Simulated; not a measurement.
## How well the gap of SnO2 (Pnnm) can be computed

Wanted: the gap of SnO2 (Pnnm) by functionals, hybrids and G0W0, carried to the basis limit, with what remains uncertain.

Program: an electronic-structure code. Level of theory: density functionals, hybrids, G0W0, plane waves, PAW. Results are calculated unless marked as measured.

**1. The starting structure**

It takes space group Pnnm (No. 58, orthorhombic). Conventional cell: a = 4.788 Å, b = 4.867 Å, c = 3.241 Å, α = 90.00°, β = 90.00°, γ = 90.00°. Nearest to Sn lie 6 O at 2.09 to 2.10 Å. Nearest to O lie 3 Sn at 2.09 to 2.10 Å. Farther neighbours and most contacts between anions are not listed.

The cell and positions are those that the Materials Project relaxed with its own functionals (PBE, PBE+U or r2SCAN), kept fixed. This is not the form that SnO2 usually takes at ambient conditions. At the settings of the band run the largest force is still 0.18 eV/Å.

**2. LDA bands**

The cheap functional maps the bands first; the places of the edges decide which points the dearer methods must see.

This step: DFT, LDA, plane waves, PAW; PAW set soft_1.

The input, input.yaml:

```yaml
crystal:
  lattice:
    - [4.788004, 0.0, 0.0]
    - [0.0, 4.866582, 0.0]
    - [0.0, 0.0, 3.240898]
  atoms:
    - { symbol: Sn, position: [0.5, 0.5, 0.5] }
    - { symbol: Sn, position: [0.0, 0.0, 0.0] }
    - { symbol: O, position: [0.291855, 0.321042, 0.0] }
    - { symbol: O, position: [0.791855, 0.178958, 0.5] }
    - { symbol: O, position: [0.208145, 0.821042, 0.5] }
    - { symbol: O, position: [0.708145, 0.678958, 0.0] }
kpoints:
  mp_grid: { grid: [6, 6, 8] }
  band_path:
    path:
      - [[0.0, 0.0, 0.0], [0.5, 0.0, 0.0], [0.5, 0.5, 0.0], [0.0, 0.5, 0.0], [0.0, 0.0, 0.0], [0.0, 0.0, 0.5], [0.5, 0.0, 0.5], [0.5, 0.5, 0.5], [0.0, 0.5, 0.5], [0.0, 0.0, 0.5]]
      - [[0.5, 0.0, 0.0], [0.5, 0.0, 0.5]]
      - [[0.0, 0.5, 0.0], [0.0, 0.5, 0.5]]
      - [[0.5, 0.5, 0.0], [0.5, 0.5, 0.5]]
    npoints: 10
hamiltonian:
  xc: lda
  pseudopotentials: { kind: paw, paw: { folder: soft_1 }, xc_functional: pbe }
scf:
  occupations: { method: fermi_dirac, width: 0.02 }
  n_extra_bands: 6
output:
  eigenvalues: true
  forces: true
  stress: true
  write_density: true
  write_potential: true
  elf: true
  volumetric_format: npy
```

Command:

```sh
$ dft run input.yaml --threads 2 --pin off --max-ram 92160MiB --backend cuda --events-out ev --progress --plain --runs-dir out --devices 1 --max-vram 13GiB
```

Numbers of over 12 decimals in the logs are rounded to 6 here.

Log:

```text
scf.n_extra_bands = 6 over 26 filled bands (N_el = 52.0): the run solves 32 bands
GPUs: using 1 of 1 available (devices: 1).
Engine: dft, x86_64-unknown-linux-gnu
Pseudopotentials: kind: paw
Pseudopotential: Sn, paw, valence charge 14, recommended cutoff 420 eV (normal), soft_1/Sn.paw
Pseudopotential: O, paw, valence charge 6, recommended cutoff 420 eV (normal), soft_1/O.paw
Functional definition: SPW92
  exchange = slater_x
  correlation = pw_c
device memory: the entry about to start is reckoned to put 2.4 GiB on a device that reports 49.4 GiB free (of which the cap on the GPU budget leaves the run 13.0 GiB)
GPU FFT provider: cuFFT
GPU libraries: cuBLAS 13.8.2, cuFFT 12.4.0, cuSOLVER 12.3.4
Crystal: 6 atoms, lattice volume = 75.517 Å³
Basis set: ecut = 420 eV, 1479 PW (Γ)
Bands: 32, of which v1, the nominal top of the filled ones, is band 26 counted from 1 (25 counted from 0)
Symmetry: 8 space group operations
Space group: Pnnm (ITA 58), of the structure as read, at distance tolerance 4.2e-5 Å
k-points: 80 of 288
Non-local potential: Sn, projectors of the file, l = 0: 2, l = 1: 2, l = 2: 2, l = 3: 1
Non-local potential: O, projectors of the file, l = 0: 2, l = 1: 2, l = 2: 1
PAW form: soft (Blöchl's): semilocal exchange-correlation on the pseudo side does not see the compensation charge
PAW frozen core: Sn, regenerated for the run's functional, and the local potential with it (the file was generated under x = pbe(κ = 0.804, μ = 0.219515), c = pbe(β = 0.066725))
PAW frozen core: O, regenerated for the run's functional, and the local potential with it (the file was generated under x = pbe(κ = 0.804, μ = 0.219515), c = pbe(β = 0.066725))
PAW one-centre angular grid: Sn, 590 points (default); XC on 64 Gauss nodes
PAW one-centre angular grid: O, 110 points (default); XC on 64 Gauss nodes
Initial density: superposition of atomic densities (chi_scale 0.1, normalization cell, long waves kept (reshape's long-wave potential 0.00 eV rms))
Initial wavefunctions: pseudopotential atomic-orbital guess
GPU buffer pool allocated for 31104 grid points (all kernels)
GPU transforms: local potential and band sums: pruned to the plane-wave sphere, on 36×36×24
Functional: x = slater, c = lda
SCF iter   1: F=—  HF=-13980.943620 eV  |F-HF|=—  |Δ(HF+E_count)|=         —  Δρ=6.34e-2  dr2=2.15e0  ethr=3.10e-3  ⟨swp⟩=6.4  Hψ=11393  notcnv=0
preconditioner: auto → Resta (q_TF=auto, 2.564 Å⁻¹)  ε∞=3.5  [insulator: Δε(μ)=1.030 eV  Ē_g=19.392 eV  σ=0.020 eV  W_gap=1.00  n_scr=18 (ndim 8)  ℏωp=30.8 eV  f_vac=0.000  D(μ)=0.00/eV (n_scr^D=0)  ε∞_Penn≈3.5]
SCF iter   2: F=—  HF=-13980.512183 eV  |F-HF|=—  |Δ(HF+E_count)|=   4.31e-1  Δρ=3.27e-2  dr2=5.80e-1  ethr=3.10e-3  ⟨swp⟩=2.0  Hψ=3573  notcnv=0  defer=133
SCF iter   3: F=—  HF=-13980.357436 eV  |F-HF|=—  |Δ(HF+E_count)|=   1.55e-1  Δρ=4.13e-3  dr2=1.06e-2  ethr=1.12e-3  ⟨swp⟩=2.6  Hψ=4198  notcnv=0  defer=133
SCF iter   4: F=—  HF=-13980.356750 eV  |F-HF|=—  |Δ(HF+E_count)|=   6.86e-4  Δρ=8.89e-4  dr2=3.94e-4  ethr=2.03e-5  ⟨swp⟩=2.2  Hψ=4617  notcnv=0  defer=133
SCF iter   5: F=—  HF=-13980.356791 eV  |F-HF|=—  |Δ(HF+E_count)|=   4.11e-5  Δρ=1.52e-4  dr2=2.09e-5  ethr=7.57e-7  ⟨swp⟩=2.1  Hψ=4342  notcnv=0  defer=133
SCF iter   6: F=—  HF=-13980.357001 eV  |F-HF|=—  |Δ(HF+E_count)|=   2.10e-4  Δρ=4.47e-5  dr2=1.19e-6  ethr=4.02e-8  ⟨swp⟩=3.0  Hψ=4966  notcnv=0  defer=133
SCF iter   7: F=-13980.357001 eV  HF=-13980.357001 eV  |F-HF|=3.29e-8  |Δ(HF+E_count)|=   2.06e-7  Δρ=9.58e-6  dr2=6.49e-8  ethr=1.92e-10  ⟨swp⟩=16.6  Hψ=22943  notcnv=0
SCF 1 converged in 7 iterations: F = -13980.357001 eV  dr2 = 6.49e-8
  Residual-converged pass: ⟨swp⟩=1.1  Hψ=2907  notcnv=0  max |occ|·‖R‖ = 7.0e-9 eV (tolerance 1.0e-8 eV)  dr2=6.49e-8  dr2_onsite=3.86e-9  max |Δocc| = 9.3e-17
[...]
device memory: the entry about to start is reckoned to put 1.0 GiB on a device that reports 48.4 GiB free (of which the cap on the GPU budget leaves the run 13.0 GiB)
NSCF: frozen V_eff on 124 k-points
SCF converged after 7 iterations
Free energy (F): -13980.357001 eV
Harris-Foulkes:  -13980.357001 eV  (|F-HF|=3.29e-8)
Internal energy: -13980.357001 eV  (E = F + TS)
E sigma→0 (E₀):  -13980.357001 eV
Fermi energy:    8.634453 eV
--- Per-component energies (eV) ---
  E_band       = -169.744969
  E_kinetic    = 1009.147852
  E_local      = -3266.920727  (includes V_loc(G=0)·N_el)
  E_nonlocal   = 516.659653
  E_hartree    = 1465.574000
  E_xc         = -527.857976
  E_vxc        = -520.365742  (∫ρ·V_xc dr)
  E_paw        = -9065.738078  (= ΣΔE_a)
  E_vpaw       = -839.417957  (= ΣTr[D̂ρ^β])
  E_aug_tail   = 0.003884  (compensation charges beyond the density's cutoff)
  E_ewald      = -4112.463075
  E_core_change = 1.237468  (= ΣΔE_core)
  E_smearing   = -0.000000  (= −TS)
  E_closure    = -0.000000  (closes the sum)
  Σ components = -13980.357001   (vs F -13980.357001, Δ=0.00e0)
--- Forces (eV/Å), atoms counted from 1 ---
  atom   1  Sn    -0.00000000    -0.00000000     0.00000000
  atom   2  Sn     0.00000000     0.00000000     0.00000000
  atom   3  O      0.17514128     0.01093662     0.00000000
  atom   4  O      0.17514128    -0.01093662     0.00000000
  atom   5  O     -0.17514128     0.01093662     0.00000000
  atom   6  O     -0.17514128    -0.01093662     0.00000000
  max |Σ_I F_I| component: 2.78e-17 eV/Å
--- Stress (GPa, compression-positive) ---
      -10.636489       0.000000       0.000000
        0.000000     -10.906014       0.000000
        0.000000       0.000000     -12.810271
  P = ⅓ Tr σ = -11.4509 GPa (-114.509 kbar)
--- Band table (eV; the first three rows and the last of 80) ---
  k-point 0: bands = [... 22 lower, 7.1388, 7.6609, 7.6668, 8.2853, 8.9714, 13.8096, 14.1551, 14.3076, ... 2 higher]
  k-point 1: bands = [... 22 lower, 6.6058, 7.6753, 7.6993, 8.2280, 9.9431, 14.0917, 14.7793, 14.9273, ... 2 higher]
  k-point 2: bands = [... 22 lower, 5.8222, 7.5583, 7.6294, 7.9037, 11.4967, 14.4841, 16.1601, 16.2698, ... 2 higher]
  k-point 79: bands = [... 22 lower, 7.4472, 7.4472, 7.6326, 7.6326, 12.5261, 12.5261, 16.7213, 16.7213, ... 2 higher]
```

Run time: 6.3 s. Hardware: 1 × NVIDIA H100 80GB HBM3 (shared by 6 runs) with 2 threads of AMD EPYC 7R13 (Zen 3), shared host; peak memory 0.95 GiB; 8.7 s of CPU time.

In the SCF lines HF is the Harris–Foulkes energy and dr2 the Hartree energy of the density residual, in eV; the loop may stop once dr2 is under the threshold and the program's other checks hold. Hψ counts applications of the Hamiltonian.

Numbers from this step:

```
pressure             : -11.45 GPa
filled bands         : 26
gap                  : 0.6752 eV
valence top at       : k = (0.100, 0.000, 0.000)
conduction bottom at : Γ
least direct gap     : 0.6861 eV
```

The gap is indirect, with the least direct gap 0.011 eV higher. The pressure of -11 GPa says that this functional would shrink the cell; it is kept.

Electronic bands along the path, in eV, zero at the top of the highest nominally filled band:

```tsv
point	band 23	band 24	band 25	band 26	band 27	band 28	band 29	band 30
Γ	-1.16	-0.64	-0.63	-0.01	0.68	5.51	5.86	6.01
halfway	-1.15	-1.15	-0.59	-0.12	1.93	4.99	6.08	6.25
X	-1.14	-1.14	-0.44	-0.44	3.71	3.71	6.42	6.42
halfway	-1.19	-1.19	-0.60	-0.60	3.95	3.95	6.71	6.71
S	-1.26	-1.26	-0.73	-0.73	4.17	4.17	7.00	7.00
halfway	-1.19	-1.19	-0.64	-0.64	4.02	4.02	6.95	6.95
Y	-1.12	-1.12	-0.57	-0.57	3.87	3.87	6.87	6.87
halfway	-1.17	-1.12	-0.61	-0.31	2.02	5.10	6.32	6.42
Γ	-1.16	-0.64	-0.63	-0.01	0.68	5.51	5.86	6.01
halfway	-2.47	-0.74	-0.67	-0.39	3.20	6.19	7.86	7.97
Z	-1.47	-1.47	-1.05	-1.05	5.44	5.44	9.18	9.18
halfway	-1.34	-1.34	-0.87	-0.87	5.56	5.56	8.28	8.28
U	-0.83	-0.83	-0.73	-0.73	5.74	5.74	7.58	7.58
halfway	-1.01	-1.01	-0.73	-0.73	4.84	4.84	8.19	8.19
R	-0.85	-0.85	-0.66	-0.66	4.23	4.23	8.43	8.43
halfway	-0.96	-0.96	-0.78	-0.78	4.76	4.76	8.10	8.10
T	-1.04	-1.04	-0.62	-0.62	5.64	5.64	7.36	7.36
halfway	-1.24	-1.24	-1.02	-1.02	5.52	5.52	8.14	8.14
Z	-1.47	-1.47	-1.05	-1.05	5.44	5.44	9.18	9.18
jump to X	-1.14	-1.14	-0.44	-0.44	3.71	3.71	6.42	6.42
halfway	-1.27	-1.27	-0.58	-0.58	4.83	4.83	8.17	8.17
U	-0.83	-0.83	-0.73	-0.73	5.74	5.74	7.58	7.58
jump to Y	-1.12	-1.12	-0.57	-0.57	3.87	3.87	6.87	6.87
halfway	-1.26	-1.26	-0.76	-0.76	4.88	4.88	8.19	8.19
T	-1.04	-1.04	-0.62	-0.62	5.64	5.64	7.36	7.36
jump to S	-1.26	-1.26	-0.73	-0.73	4.17	4.17	7.00	7.00
```

ELF in the ab plane at fractional z = 0.000, with atoms of Sn and O within 0.2 Å of it. It is the smooth field of the valence electrons, not physical close to the nuclei.

Values, 14 rows by 14 columns, each cell a mean:
```
0.01 0.05 0.18 0.16 0.07 0.03 0.02 0.05 0.14 0.21 0.19 0.19 0.13 0.02
0.11 0.17 0.19 0.13 0.06 0.02 0.04 0.25 0.52 0.62 0.57 0.34 0.21 0.13
0.19 0.18 0.14 0.08 0.04 0.03 0.10 0.52 0.77 0.82 0.80 0.69 0.40 0.21
0.12 0.09 0.07 0.04 0.02 0.03 0.17 0.64 0.82 0.70 0.58 0.78 0.68 0.30
0.08 0.03 0.03 0.03 0.03 0.04 0.15 0.58 0.76 0.55 0.44 0.78 0.77 0.41
0.04 0.03 0.08 0.16 0.16 0.10 0.09 0.34 0.66 0.74 0.78 0.85 0.73 0.34
0.03 0.16 0.44 0.60 0.57 0.38 0.16 0.13 0.37 0.63 0.74 0.71 0.49 0.14
0.08 0.43 0.75 0.83 0.78 0.69 0.43 0.13 0.12 0.25 0.35 0.29 0.14 0.03
0.16 0.59 0.83 0.76 0.57 0.70 0.69 0.28 0.08 0.05 0.06 0.04 0.03 0.03
0.17 0.54 0.80 0.64 0.41 0.71 0.79 0.43 0.10 0.03 0.02 0.03 0.05 0.07
0.17 0.32 0.66 0.78 0.77 0.83 0.77 0.37 0.07 0.02 0.04 0.08 0.12 0.15
0.17 0.20 0.34 0.62 0.75 0.73 0.57 0.20 0.04 0.03 0.07 0.14 0.19 0.18
0.03 0.10 0.20 0.26 0.37 0.36 0.22 0.05 0.02 0.04 0.10 0.18 0.17 0.06
0.00 0.03 0.16 0.17 0.11 0.07 0.03 0.01 0.02 0.05 0.11 0.19 0.11 0.01
```
Columns run along a (4.8 Å), rows up along b (4.9 Å). Atoms in or near the plane, at fractional coordinates: Sn at (0.00, 0.00), O at (0.29, 0.32), O at (0.71, 0.68).

Valence density in the ab plane at fractional z = 0.000, with atoms of Sn and O within 0.2 Å of it. It is the smooth field of the valence electrons, not physical close to the nuclei.

Ten even steps from '_' (0 e/Å³) to '@' (12 e/Å³), each cell a mean:
```
%%==..__________________::**
::..______________________::
__________________......____
________________..==++::____
________________..++**--____
__________________::--..____
____________________________
______......________________
____..--++::________________
____..==**--________________
______::--..________________
..________________________..
++--____________________..==
@@++..__________________--##
```
Columns run along a (4.8 Å), rows up along b (4.9 Å). Atoms in or near the plane, at fractional coordinates: Sn at (0.00, 0.00), O at (0.29, 0.32), O at (0.71, 0.68).

**3. LDA+SOC**

Spin-orbit coupling can split or shift the edges; a non-collinear run measures by how much.

This step: DFT, LDA with spin-orbit coupling, plane waves, PAW; PAW set soft_1.

input.yaml, the sections that differ from step 2:

```yaml
kpoints:
  mp_grid: { grid: [6, 6, 8] }
  band_path:
    path:
      - [0.0, 0.0, 0.0]
      - [0.5, 0.0, 0.0]
      - [0.5, 0.5, 0.0]
      - [0.0, 0.5, 0.0]
      - [0.0, 0.0, 0.5]
      - [0.5, 0.0, 0.5]
      - [0.5, 0.5, 0.5]
      - [0.0, 0.5, 0.5]
      - [0.1, 0.0, 0.0]
    npoints: 1
hamiltonian:
  xc: lda
  pseudopotentials: { kind: paw_fr, paw: { folder: soft_1 }, xc_functional: pbe }
scf:
  occupations: { method: fermi_dirac, width: 0.02 }
  n_extra_bands: 12
magnetization:
  noncollinear: true
  spin_orbit: true
# crystal, output: as in step 2
```

Log:

```text
[...]
GPUs: using 1 of 1 available (devices: 1).
[...]
non-collinear run that drives no moment, with spin-orbit: no starting moment large enough to seed its density (crystal.atoms[].spin), no starting occupations that ask for one, no magnetisation constraint and no magnetic field, so the semilocal B_xc is pinned to zero
[...]
k-point 1: bands = [... 48 lower, 7.6990, 7.6990, 8.2244, 8.2244, 9.9444, 9.9444, 14.0947, 14.0947, ... 8 higher]
  k-point 2: bands = [... 48 lower, 7.6264, 7.6264, 7.9002, 7.9002, 11.4973, 11.4973, 14.4860, 14.4860, ... 8 higher]
  k-point 79: bands = [... 48 lower, 7.6293, 7.6293, 7.6293, 7.6293, 12.5239, 12.5239, 12.5239, 12.5239, ... 8 higher]
[key lines of the parts left out:]
SCF converged after 8 iterations
Magnetization: |M| = 0.0000 μB,  M = (+0.0000, +0.0000, +0.0000) μB
Free energy (F): -13984.436562 eV
Fermi energy:    8.634198 eV
P = ⅓ Tr σ = -11.4929 GPa (-114.929 kbar)
```

The job ended after 35 s (1 × NVIDIA H100 80GB HBM3 (shared by 6 runs) with 2 threads; peak memory 1.2 GiB).

This step gave:

| Quantity | Value |
| --- | --- |
| pressure | -11.49 GPa |
| gap | 0.6814 eV |
| valence top at | k = (0.100, 0.000, 0.000) |
| conduction bottom at | Γ |
| least direct gap | 0.6917 eV |

The gap stands +0.01 eV against LDA.

**4. r2SCAN**

r2SCAN sits between gradient functionals and hybrids in what it does to gaps, at little more than semilocal cost.

This step: DFT, r2SCAN, plane waves, PAW; PAW set soft_1.

Edit input.yaml of step 3 so:

```diff
@@ -27,10 +27,7 @@
 hamiltonian:
-  xc: lda
-  pseudopotentials: { kind: paw_fr, paw: { folder: soft_1 }, xc_functional: pbe }
+  xc: r2scan
+  pseudopotentials: { kind: paw, paw: { folder: soft_1 } }
 scf:
-  occupations: { method: fermi_dirac, width: 0.02 }
-  n_extra_bands: 12
-magnetization:
-  noncollinear: true
-  spin_orbit: true
+  occupations: { method: fixed }
+  n_extra_bands: 6
 output:
```

Log:

```text
[...]
GPUs: using 1 of 1 available (devices: 1).
[...]
GPU FFT provider: cuFFT
GPU libraries: cuBLAS 13.8.2, cuFFT 12.4.0, cuSOLVER 12.3.4
Crystal: 6 atoms, lattice volume = 75.517 Å³
Basis set: ecut = 500 eV, 1931 PW (Γ), exchange–correlation on 144×144×96 points (64 copies of the dense FFT grid, shifted against one another)
[...]
k-point 0: bands = [... 22 lower, 7.1503, 7.6173, 7.6260, 8.2553, 9.6676, 14.7172, 15.0890, 15.2480, ... 2 higher]
  k-point 1: bands = [... 22 lower, 6.6285, 7.6326, 7.6596, 8.1654, 10.6154, 15.0162, 15.7235, 15.8783, ... 2 higher]
  k-point 2: bands = [... 22 lower, 5.8449, 7.5087, 7.5851, 7.8404, 12.2295, 15.4484, 17.1590, 17.2754, ... 2 higher]
  k-point 79: bands = [... 22 lower, 7.4016, 7.4016, 7.5511, 7.5511, 13.4376, 13.4376, 17.7169, 17.7169, ... 2 higher]
[key lines of the parts left out:]
SCF converged after 8 iterations
Free energy (F): -14352.466172 eV
Fermi energy:    8.255325 eV
P = ⅓ Tr σ = -8.3126 GPa (-83.126 kbar)
```

Wall time 12 s (1 × NVIDIA H100 80GB HBM3 (shared by 6 runs) with 2 threads); peak memory 1 GiB.

This step gave:

```yaml
pressure: -8.313 GPa
gap: 1.412 eV
valence_top_at: Γ
conduction_bottom_at: Γ
least_direct_gap: 1.412 eV
```

The gap stands +0.74 eV against LDA.

**5. HSE06**

HSE06 mixes in a quarter of exact exchange at short range. Exchange couples all pairs of k points, which makes a full band path dear, so levels are read on the mesh and at chosen points.

This step: DFT, HSE06, plane waves, PAW; PAW set soft_1.

Edit input.yaml of step 4 so:

```diff
@@ -13,3 +13,3 @@
 kpoints:
-  mp_grid: { grid: [6, 6, 8] }
+  mp_grid: { grid: [4, 4, 4] }
   band_path:
@@ -27,3 +27,3 @@
 hamiltonian:
-  xc: r2scan
+  xc: hse06
   pseudopotentials: { kind: paw, paw: { folder: soft_1 } }
@@ -34,7 +34 @@
   eigenvalues: true
-  forces: true
-  stress: true
-  write_density: true
-  write_potential: true
-  elf: true
-  volumetric_format: npy
```

Log:

```text
[...]
GPUs: using 1 of 1 available (devices: 1).
[...]
davidson cushion auto → on  (no smearing: the cushion is to keep the highest requested band from converging to the state above it; pin scf.eigensolver.cushion to override)
[...]
GPU FFT provider: cuFFT
GPU libraries: cuBLAS 13.8.2, cuFFT 12.4.0, cuSOLVER 12.3.4
Crystal: 6 atoms, lattice volume = 75.517 Å³
Basis set: ecut = 420 eV, 1479 PW (Γ)
[...]
Fermi energy:    7.375079 eV
[...]
--- Band table (eV; the first three rows and the last of 27) ---
  k-point 0: bands = [... 22 lower, 6.4422, 6.7946, 6.8113, 7.3751, 9.8012, 15.1113, 15.2887, 15.4609, ... 2 higher]
  k-point 1: bands = [... 22 lower, 5.0770, 6.6572, 6.7499, 6.9327, 12.4727, 15.9225, 17.4512, 17.5825, ... 2 higher]
  k-point 2: bands = [... 22 lower, 5.8180, 5.8180, 6.2290, 6.2290, 15.0805, 15.0805, 18.8361, 18.8361, ... 2 higher]
  k-point 26: bands = [... 22 lower, 6.5257, 6.5257, 6.6239, 6.6239, 13.7037, 13.7037, 17.9928, 17.9928, ... 2 higher]
[key lines of the parts left out:]
Free energy (F): -14325.568621 eV
```

The job ended after 23 s (1 × NVIDIA H100 80GB HBM3 (shared by 6 runs) with 2 threads; peak memory 1.4 GiB; 24 s of CPU time).

Numbers from this step:

```
gap                  : 2.426 eV
valence top at       : Γ
conduction bottom at : Γ
least direct gap     : 2.426 eV
```

The gap stands +1.75 eV against LDA.

**6. PBE0**

PBE0 differs from HSE06 by long-range exchange, so the pair shows what that tail is worth.

This step: DFT, PBE0, plane waves, PAW; PAW set soft_1.

Edit input.yaml of step 5 so:

```diff
@@ -27,3 +27,3 @@
 hamiltonian:
-  xc: hse06
+  xc: pbe0
   pseudopotentials: { kind: paw, paw: { folder: soft_1 } }
```

Log:

```text
[...]
GPUs: using 1 of 1 available (devices: 1).
[...]
GPU FFT provider: cuFFT
GPU libraries: cuBLAS 13.8.2, cuFFT 12.4.0, cuSOLVER 12.3.4
Crystal: 6 atoms, lattice volume = 75.517 Å³
Basis set: ecut = 420 eV, 1479 PW (Γ)
Bands: 32, of which v1, the nominal top of the filled ones, is band 26 counted from 1 (25 counted from 0)
Symmetry: 8 space group operations
[...]
k-points: 27 of 64
[...]
Fermi energy:    6.974571 eV
[...]
--- Band table (eV; the first three rows and the last of 27) ---
  k-point 0: bands = [... 22 lower, 6.0464, 6.4043, 6.4218, 6.9746, 10.1115, 15.4832, 15.6399, 15.8146, ... 2 higher]
  k-point 1: bands = [... 22 lower, 4.6739, 6.2571, 6.3508, 6.5257, 12.8311, 16.3083, 17.8188, 17.9515, ... 2 higher]
  k-point 2: bands = [... 22 lower, 5.3997, 5.3997, 5.8197, 5.8197, 15.4668, 15.4668, 19.2053, 19.2053, ... 2 higher]
  k-point 26: bands = [... 22 lower, 6.1208, 6.1208, 6.2169, 6.2169, 14.0701, 14.0701, 18.3491, 18.3491, ... 2 higher]
[key lines of the parts left out:]
Free energy (F): -14324.450245 eV
```

The job ended after 28 s (1 × NVIDIA H100 80GB HBM3 (shared by 6 runs) with 2 threads; peak memory 1.4 GiB; 28 s of CPU time).

Numbers from this step:

```
gap                  : 3.137 eV
valence top at       : Γ
conduction bottom at : Γ
least direct gap     : 3.137 eV
```

The gap stands +2.46 eV against LDA.

[end of part 1 of 3]

[Paths, hosts, dates, memory and timing lines, banners, echoed tables and standing remarks are left out of the program output.]

[Logs are printed without paths, hosts, clocks, repeated set-up lines and the standing remarks that a program may print on its own settings, such as how far it seeks lower states.]

[Runs of the session that timed out or met a known fault of the program may be left out.]

[Cells called generated may have been cut or substituted from an entry of the Crystallography Open Database or the Materials Project.]

[Hosts, paths, dates, database ids (printed as entryN), source tags and the programs' standing remarks are cut or masked in the printed files.]
